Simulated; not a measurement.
## PtC (model cell, started as wurtzite), mode at q = (0, -0.5, 0) of 76.0i cm⁻¹, pattern of space group no. 26: energy from the parent against largest atomic shift, fitted and tested on a withheld row

System: PtC (model cell, started as wurtzite), mode at q = (0, -0.5, 0) of 76.0i cm⁻¹, pattern of space group no. 26, 4 Pt and 4 C in the cell. Cell as run: a = 3.159, b = 5.471, c = 5.778 Å, angles 90.0, 90.0, 90.0°, 8 atoms. From the study “PtC (model cell, started as wurtzite): a soft mode frozen in”.

Method: DFT LDA, scalar-relativistic, plane waves, PAW. Settings shared by all rows: cutoff 420 eV, Methfessel-Paxton occupations, smearing width 0.15 eV. Each path keeps the symmetry of its pattern, so a lower phase may lie along a pattern not tried. The q mesh stands for a supercell only 6.3 Å across, so branches between the solved wavevectors are rough. Spin-orbit coupling is left out, which can matter for the heavy elements here. A phonon run warned that its eigensolver left some bands unconverged in a pass. The starting cell was built on a prototype and not taken from a measurement, so the phase need not exist.

Results; the value marked ? is withheld:

```csv
largest atomic shift (Å),energy from the parent (meV/atom)
0,0.00
0.04,-1.05
0.08,-3.59
0.14,?
0.22,-8.69
0.32,18.39
```

Fit the rows given and predict the energy from the parent at largest atomic shift = 0.14 Å.

**Law.** Measured from the parent, where it is zero, the energy is expanded in even powers of the amplitude, as for a mode whose two signs are alike. In symbols, E = c2 u² + c4 u⁴ + c6 u⁶, with energy from the parent in meV/atom.

**Fit.** Least squares on 4 rows gives c2 = -630.71, c4 = 10584.4 and c6 = -26087.2.

```
largest atomic shift (Å)  computed     fit  computed − fit
                    0.04     -1.05  -0.982          -0.068
                    0.08     -3.59  -3.610           0.020
                    0.22     -8.69  -8.690           0.000
                    0.32     18.39  18.390           0.000
```

The quadratic term is negative, so the parent is unstable along this mode; the fit's minimum lies at u = 0.185 Å, 10.2 meV/atom down.

**Prediction.** At largest atomic shift = 0.14 Å the law predicts -8.492 meV/atom. The computed value is -7.82 meV/atom, 0.672 above the prediction (7.9 % of it). The row lies between fitted rows, so this is an interpolation.

So the prediction fails: the law follows the fitted rows but not this one.

Wall times in the study that this comes from, which may hold more runs than are used here (LDA, PtC, cutoff 420 eV), all on 4 threads of Arm Neoverse N1, shared host:

| run | atoms | k-mesh | q-mesh | runs | wall time |
| --- | --- | --- | --- | --- | --- |
| SCF | 4 | 6×6×4 | – | 1 | 2.4 s |
| cell relaxation | 4 | 15×15×8 | – | 2 | 42 s to 2.3 min each |
| DFPT phonons | 4 | 15×15×8 | – | 1 | 3.6 min |
| DFPT phonons | 4 | 16×16×8 | 2×2×2 | 1 | 13 min |
| SCF | 8 | 10×6×6 | – | 6 | 17 to 18 s each |

[Logs are printed without paths, hosts, clocks, repeated set-up lines and the standing remarks that a program may print on its own settings, such as how far it seeks lower states.]

[Hosts, paths, dates, database ids (printed as entryN), source tags and the programs' standing remarks are cut or masked in the printed files.]
